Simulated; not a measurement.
# 1T-TiSSe monolayer in a perpendicular field

Wanted: the out-of-plane response of the 1T-TiSSe monolayer. A positive field points along +c.

Method: plane-wave DFT, PBE-D3(BJ), built-in PAW (set soft_1); PAW set soft_1.

This is a report of a sequence of runs, with most program output left out.

## Step 1: The starting structure

The cell holds 3 atoms: 1 Se, 1 Ti and 1 S. Cell: a = 3.475 Å, b = 3.475 Å, c = 37.555 Å, α = 90.0°, β = 90.0°, γ = 120.0°. Vacuum lies along c.

## Step 2: Relaxation

The starting cell is a guess, so the in-plane lattice and the atoms are relaxed first, with the slab cut off from its images along the normal.

input.yaml

```yaml
crystal:
  lattice:
    - [3.475, 0.0, 0.0]
    - [-1.7375, 3.0094382782, 0.0]
    - [0.0, 0.0, 37.5548114519]
  atoms:
    - { symbol: Se, position: [0.6666666667, 0.3333333333, 0.4566658528] }
    - { symbol: Ti, position: [0.0, 0.0, 0.5031721987] }
    - { symbol: S, position: [0.3333333333, 0.6666666667, 0.5433341472] }
  periodic: [true, true, false]
kpoints:
  mp_grid: { grid: [12, 12, 1] }
hamiltonian:
  xc: pbe
  dispersion: d3bj
  pseudopotentials: { kind: paw, paw: { folder: soft_1 } }
scf:
  occupations: { method: fermi_dirac, width: 0.05 }
  convergence: { dr2_threshold: 1.0e-09 }
relax:
  f_tol: 0.004
  max_steps: 90
  cell: {}
output:
  write_potential: true
  write_density: true
  volumetric_format: npy
```

Run with:

```
> dft run input.yaml --threads 2 --pin off --max-ram 3072MiB --backend cpu --events-out ev --progress --plain --runs-dir out
```

Elapsed: 64 s, on 2 threads of Arm Neoverse V1, shared host; peak memory 0.61 GiB.

Relaxation path:

```csv
step,energy less that of the first step (eV),largest force component (eV/Å),volume (Å³)
1,0.0000,1.6810,392.74
2,-0.2172,0.8102,389.61
3,-0.2291,0.6418,389.61
4,-0.2547,0.0297,385.05
5,-0.2554,0.0171,383.05
6,-0.2555,0.0007,382.27
7*,-0.2552,0.0007,382.27
```

Relaxation steps marked * repeat the geometry before them on a plane-wave basis chosen anew for their cell, so energy and pressure can jump there.

Forces are held to the 6 operations that the run works with; a distortion that breaks them can't arise in this run.

```csv
cell as run,before,after,change
a (Å),3.475,3.428,-1.3 %
b (Å),3.475,3.428,-1.3 %
```

The atoms that moved most (Å, along periodic axes as changes of fractional coordinates times the final cell, across vacuum about the mean position):

```csv
atom,dx,dy,dz,length
S3,0.000,0.000,-0.141,0.141
Se1,0.000,0.000,0.126,0.126
Ti2,0.000,0.000,0.014,0.014
```

Final coordinates:

```cif
data_structure
_symmetry_space_group_name_H-M 'P 1'
_symmetry_Int_Tables_number 1
_cell_length_a 3.4284
_cell_length_b 3.4284
_cell_length_c 37.5548
_cell_angle_alpha 90.000
_cell_angle_beta 90.000
_cell_angle_gamma 120.000
_cell_volume 382.27
loop_
_atom_site_label
_atom_site_type_symbol
_atom_site_fract_x
_atom_site_fract_y
_atom_site_fract_z
_atom_site_occupancy
Se1 Se 0.66667 0.33333 0.46003 1
Ti2 Ti 0.00000 0.00000 0.50356 1
S3 S 0.33333 0.66667 0.53959 1
```

Numbers from this step:

```yaml
energy_at_zero_smearing: -8875.3390 eV
```

The lattice constant a goes from 3.475 to 3.428 Å.

## Step 3: Single point, field 0

A sawtooth potential applies the field, turning back in the middle of the vacuum. With the dipole correction the typed value is the field outside the slab. The induced dipole is small, so the SCF threshold is tight.

The cell differs from the one that the last finished run ended in (c 37.555 → 20.988 Å).

input.yaml

```yaml
crystal:
  lattice:
    - [3.4283575516, 0.0, 0.0]
    - [-1.7141787758, 2.9690447329, 0.0]
    - [0.0, 0.0, 20.9878198796]
  atoms:
    - { symbol: Se, position: [0.6666666667, 0.3333333333, 0.4288201467] }
    - { symbol: Ti, position: [0.0, 0.0, 0.5067092861] }
    - { symbol: S, position: [0.3333333333, 0.6666666667, 0.5711798533] }
kpoints:
  mp_grid: { grid: [18, 18, 1] }
  band_path:
    path: [[0, 0, 0], [0.5, 0, 0], [0.33333333, 0.33333333, 0], [0, 0, 0]]
    npoints: 16
hamiltonian:
  xc: pbe
  dispersion: d3bj
  pseudopotentials: { kind: paw, paw: { folder: soft_1 } }
scf:
  occupations: { method: fermi_dirac, width: 0.02585 }
  convergence: { dr2_threshold: 1.0e-10 }
efield:
  axis: 3
  dipole_correction: true
  ramp_position: 0.97
  ramp_width: 0.06
  amplitude: 0
output:
  dos: { projected: true, e_range: [-6, 5] }
  write_potential: true
  write_density: true
  volumetric_format: npy
  elf: true
```

Run time: 15 s. Hardware: 2 threads; peak memory 0.51 GiB; 29 s of CPU time.

This step gave:

* energy at zero smearing: -8875.3388 eV
* work function, upper face: 5.438 eV
* work function, lower face: 5.347 eV
* dipole along the normal: -0.005151 e·Å
* step between the vacuum levels: 0.09157 eV

Running mean over a fixed 2.8 Å (it still follows the layers) of the planar mean; the ramp of the sawtooth is left out. The electron's electrostatic potential energy less the Fermi level by z:

z (Å), electron's electrostatic potential energy less the Fermi level (eV) and a bar from the least value:
```
     2.91       5.35 ##############################
     3.35       5.35 ##############################
     3.79       5.35 ##############################
     4.08       5.35 ##############################
     4.52       5.35 ##############################
     4.96       5.34 ##############################
     5.39       5.34 ##############################
     5.83       5.32 ##############################
     6.12       5.28 ##############################
     6.56       5.10 #############################
     7.00       4.42 ############################
     7.43       3.24 #########################
     7.87       2.00 ######################
     8.31       0.54 ###################
     8.60      -0.51 ################
     9.04      -2.51 ############
     9.47      -4.66 #######
     9.91      -5.95 ####
    10.35      -6.79 ##
    10.64      -7.30 #
    11.08      -7.57 
    11.51      -6.70 ##
    11.95      -4.63 #######
    12.39      -2.25 ############
    12.68      -0.83 ################
    13.12       1.22 ####################
    13.55       3.22 #########################
    13.99       4.73 ############################
    14.43       5.27 ##############################
    14.87       5.40 ##############################
    15.16       5.42 ##############################
    15.60       5.43 ##############################
    16.03       5.44 ##############################
    16.47       5.44 ##############################
    16.91       5.44 ##############################
    17.20       5.44 ##############################
    17.64       5.44 ##############################
    18.07       5.44 ##############################
```

The density of states has structure finer than the step of the table below, so its rows give means over 0.2 eV, whole bins alone (the curve runs from -6 to 1.99 eV). Peaks (eV: height): -4.21: 13.9, -3.85: 7.72, -2.83: 12.8, -2.64: 10.9, 0.64: 7.37, 1.47: 28.9, 1.75: 16.7.

Table of density of states by energy, zero at the Fermi level; means over each step:

```csv
energy (eV),density of states (states/eV a cell)
-5.6,0
-5.4,0.0802
-5.2,0.964
-5.0,1.06
-4.8,1.38
-4.6,2.20
-4.4,1.72
-4.2,5.92
-4.0,2.01
-3.8,2.69
-3.6,0.811
-3.4,1.02
-3.2,3.93
-3.0,3.84
-2.8,5.93
-2.6,4.54
-2.4,1.57
-2.2,2.10
-2.0,3.03
-1.8,2.43
-1.6,2.40
-1.4,2.63
-1.2,3.13
-1.0,1.31
-0.8,0.749
-0.6,0.514
-0.4,0.378
-0.2,0.285
0.0,0.779
0.2,1.53
0.4,1.91
0.6,3.78
0.8,1.53
1.0,1.31
1.2,2.04
1.4,9.19
1.6,4.19
1.8,5.70
```

Projected DOS per atom over height of the atomic layer and energy from the Fermi level. Layers: Se Ti S from below.

Ten even steps from '_' (0.00 states/eV) to '@' (4.75 states/eV), each cell a mean:
```
__**__
..@@__
__::__
__==__
__--__
__..__
______
______
::__..
::__..
::__..
::__..
..::--
::--==
....::
____..
::..::
::..--
____..
______
______
______
```
Columns: height of the atomic layer (Å) from 9 to 12.0 (not evenly spaced); rows upwards: energy from the Fermi level (eV) from -5.96 to 1.96.

Electronic bands along the path, in eV, zero at the Fermi level:

```csv
point,band 14,band 15,band 16,band 17,band 18,band 19,band 20,band 21
Γ,-2.67,-1.68,0.41,0.41,0.45,0.45,0.96,3.59
halfway,-2.83,-2.60,-1.26,-0.90,0.30,1.49,1.56,2.80
M,-2.95,-2.75,-2.06,-1.11,-0.04,1.46,1.84,3.49
halfway,-3.13,-2.82,-2.29,-2.12,0.67,1.52,1.69,2.92
K,-4.09,-2.85,-2.54,-2.40,1.17,1.43,1.53,2.94
halfway,-3.18,-2.62,-1.76,-1.22,0.68,1.23,1.77,2.71
Γ,-2.67,-1.68,0.41,0.41,0.45,0.45,0.96,3.59
```

Electrostatic potential energy in the ca plane at fractional y = 0.000, with atoms of Ti within 0.2 Å of it. With pseudopotentials it is smooth inside the atoms' cores, unlike the true potential.

Ten even steps from '0' (-32 eV) to '9' (4 eV), each cell a mean:
```
99999999999999998720000589999999999999999999
99999999999999998851003789999999999999999999
99999999999999988876567888999999999999999999
99999999999999876788888778999999999999999999
99999999999999866788888777899999999999999999
99999999999999877888778888999999999999999999
99999999999999988874236789999999999999999999
99999999999999998740001689999999999999999999
99999999999999998720000589999999999999999999
```
Columns run along c (16.0 Å, from fractional 0.16 to 0.92 of the cell; values clipped at the 3rd and 97th percentile), rows up along a (3.4 Å). Atoms in or near the plane, at fractional coordinates: Ti at (0.51, 0.00).

ELF in the ca plane at fractional y = 0.000, with atoms of Ti within 0.2 Å of it. It is the smooth field of the valence electrons, not physical close to the nuclei.

Ten even steps from '0' (0.00) to '9' (0.80), each cell a mean:
```
00000000000000112138896111000000000000000000
00000000000001345325763244210000000000000000
00000000000135788741113788641000000000000000
00000000001358999874237999863100000000000000
00000000001368999874348999974100000000000000
00000000000247888862126899852100000000000000
00000000000013567622332466421000000000000000
00000000000000123227985122100000000000000000
00000000000000011038787100000000000000000000
```
Columns run along c (16.0 Å, from fractional 0.16 to 0.92 of the cell), rows up along a (3.4 Å). Atoms in or near the plane, at fractional coordinates: Ti at (0.51, 0.00).

Valence density in the ca plane at fractional y = 0.000, with atoms of Ti within 0.2 Å of it. It is the smooth field of the valence electrons, not physical close to the nuclei.

Ten steps, logarithmic in the rise over the least value, from '0' (0 e/Å³) to '9' (11 e/Å³), each cell a mean:
```
00000000000000011248996211000000000000000000
00000000000000112235664221100000000000000000
00000000000001122222222222100000000000000000
00000000000001233322122333210000000000000000
00000000000001233322122333210000000000000000
00000000000001233322222332100000000000000000
00000000000000122223443221100000000000000000
00000000000000111247885211000000000000000000
00000000000000011258996310000000000000000000
```
Columns run along c (16.0 Å, from fractional 0.16 to 0.92 of the cell), rows up along a (3.4 Å). Atoms in or near the plane, at fractional coordinates: Ti at (0.51, 0.00).

The work function of the upper face is 5.44 eV.

## Step 4: Single point, field 0.1 V/Å

input.yaml, as its differences from that of step 3:

```diff
@@ -24,7 +24,6 @@
   dipole_correction: true
-  ramp_position: 0.97
-  ramp_width: 0.06
-  amplitude: 0
+  ramp_position: 0.9285
+  ramp_width: 0.1429
+  amplitude: 0.1
 output:
-  dos: { projected: true, e_range: [-6, 5] }
   write_potential: true
@@ -32,2 +31 @@
   volumetric_format: npy
-  elf: true
```

It took 15 s on 2 threads; peak memory 0.52 GiB.

The dipole is 0.0234 e·Å, 0.0286 e·Å from its value without field.

## Step 5: Single point, field -0.1 V/Å

input.yaml, as its differences from that of step 4:

```diff
@@ -26,3 +26,3 @@
   ramp_width: 0.1429
-  amplitude: 0.1
+  amplitude: -0.1
 output:
```

Elapsed: 15 s, on 2 threads; peak memory 0.51 GiB.

The dipole is -0.0337 e·Å, -0.0286 e·Å from its value without field.

## Step 6: Response, atoms held

This step: plane-wave DFT, PBE-D3(BJ), built-in PAW (set soft_1); response to a field along the normal, atoms held; PAW set soft_1.

The dipoles give the slope, and the difference of two potentials shows where the field is screened.

This step gave:

```yaml
equivalent_conductor_thickness_p_eps_0ae: 5.077 Å
distance_between_the_outer_atoms: 2.988 Å
```

The dipole of the cell by applied field:

```csv
applied field (V/Å),dipole of the cell (e·Å)
-0.1000,-0.0337
0.0000,-0.00515
0.1000,0.0234
```

Local field over the applied field, running mean. From the potentials at -0.1 and 0.1 V/Å; running mean over 2.5 Å. Local field over applied field against z:

```csv
z (Å),local field over applied field
4.08,0.999
4.37,0.999
4.81,0.997
5.10,0.995
5.54,0.986
5.83,0.975
6.12,0.955
6.56,0.898
6.85,0.835
7.14,0.752
7.58,0.605
7.87,0.501
8.31,0.344
8.60,0.245
8.89,0.162
9.33,0.0807
9.62,0.0540
9.91,0.0397
10.35,0.0293
10.64,0.0313
11.08,0.0491
11.37,0.0716
11.66,0.108
12.10,0.203
12.39,0.290
12.68,0.390
13.12,0.548
13.41,0.652
13.85,0.797
14.14,0.873
14.43,0.926
14.87,0.970
15.16,0.984
15.45,0.992
15.89,0.997
16.18,0.999
16.62,1.000
16.91,1.000
```

Electrons, planar mean, per unit field. The induced electron density by z:

```csv
z (Å),induced electron density (e/Å³ per V/Å)
4.08,2.0e-6
4.37,4.1e-6
4.81,1.1e-5
5.10,2.2e-5
5.54,6.1e-5
5.83,1.1e-4
6.12,2.1e-4
6.56,5.2e-4
6.85,9.0e-4
7.14,0.00151
7.58,0.00285
7.87,0.00360
8.31,0.00278
8.60,0.00132
8.89,8.2e-4
9.33,8.0e-4
9.62,4.2e-4
9.91,-5.9e-4
10.35,-6.6e-4
10.64,2.6e-4
11.08,4.8e-4
11.37,-6.9e-5
11.66,-6.3e-4
12.10,-6.5e-4
12.39,-0.00199
12.68,-0.00358
13.12,-0.00350
13.41,-0.00247
13.85,-0.00116
14.14,-6.5e-4
14.43,-3.5e-4
14.87,-1.3e-4
15.16,-6.7e-5
15.45,-3.4e-5
15.89,-1.2e-5
16.18,-5.6e-6
16.62,-1.9e-6
16.91,-9.2e-7
```

By hand: between -0.1 and 0.1 V/Å the dipole changes by 0.05712 e·Å, a slope of 0.2856 e·Å²/V. A perfect conductor of thickness t has p = ε₀AEt, so t = 180.95 × 0.2856 / 10.179 = 5.08 Å (e/ε₀ = 180.95 V·Å, A in Å²).

The induced dipole is that of a conductor 5.08 Å thick.

## Step 7: Outcome

| Quantity | Value |
| --- | --- |
| gap without field | none |
| work function, upper face | 5.44 eV |
| step between the vacuum levels | 0.0916 eV |
| equivalent conductor thickness, atoms held | 5.08 Å |

In words: The induced dipole equals that of a perfect conductor 5.08 Å thick, while the outer atoms lie 2.99 Å apart. The two faces differ: the vacuum level above lies 0.09 eV higher than the one below. There is no gap over 0.03 eV, with or without the field. The main runs have no spin polarisation; a magnetic state could lie lower and would change these results. Spin-orbit coupling is left out.

[Logs are printed without paths, hosts, clocks, repeated set-up lines and the standing remarks that a program may print on its own settings, such as how far it seeks lower states.]

[Hosts, paths, dates, database ids (printed as entryN), source tags and the programs' standing remarks are cut or masked in the printed files.]

[Maps of the electrostatic potential energy from the program leave out the sawtooth potential of an applied field or a dipole correction, so their vacuum need not be flat; planar profiles and work functions include it.]

[The density of states shown here was stored with 400 of the rows of the run's finer table, so its peaks can read low, often by over a quarter, or be missed, and its means over a window can be off by a tenth or more.]
